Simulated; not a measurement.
Computed results, one entry a study.

```json
{"subject": "The stack of blue phosphorene under 2H-MoSSe, shifted by two thirds of the diagonal under a gate", "lattice_ang": [[3.2324, -0.0, -0.0], [-1.6162, 2.7994, 0.0], [0.0, 0.0, 45.4681]], "atoms": [["P", 0.6667, 0.3333, 0.4157], ["P", 0.3333, 0.6667, 0.4431], ["Se", 1.0, 1.0, 0.5133], ["Mo", 0.6667, 0.3333, 0.5507], ["S", 1.0, 1.0, 0.5843]], "method": "plane-wave DFT, PBE-D3(BJ), built-in PAW (and 2 further levels or steps)", "program": "unnamed code", "settings_of_one_run": "cutoff 420 eV, 66×66×1 k-mesh, Fermi-Dirac occupations, smearing width 0.05 eV, 2 layers, gates one, above, added electrons 0, distance from the layer to a gate 4.5 Å", "cost": "12 runs, 24 min in all on 8 threads of Arm Neoverse V1, shared host (the runs of this entry)", "notes": "The program’s warnings: xc potential rough in thin density. Spin-orbit coupling is left out, which matters for the bands of elements this heavy.", "results": {"gap_with_uncharged_gates": "0.951 eV", "gate_voltage_at_15x1e13_holes_per_cm2": "-10.25 V", "gate_voltage_at_15x1e13_electrons_per_cm2": "+10.38 V", "total_capacitance_near_11p5x1e13_holes_per_cm2": "2.43 µF/cm²"}}
```

[Logs are printed without paths, hosts, clocks, repeated set-up lines and the standing remarks that a program may print on its own settings, such as how far it seeks lower states.]

[Hosts, paths, dates, database ids (printed as entryN), source tags and the programs' standing remarks are cut or masked in the printed files.]

[Maps of the electrostatic potential energy from the program leave out the sawtooth potential of an applied field or a dipole correction, so their vacuum need not be flat; planar profiles and work functions include it.]
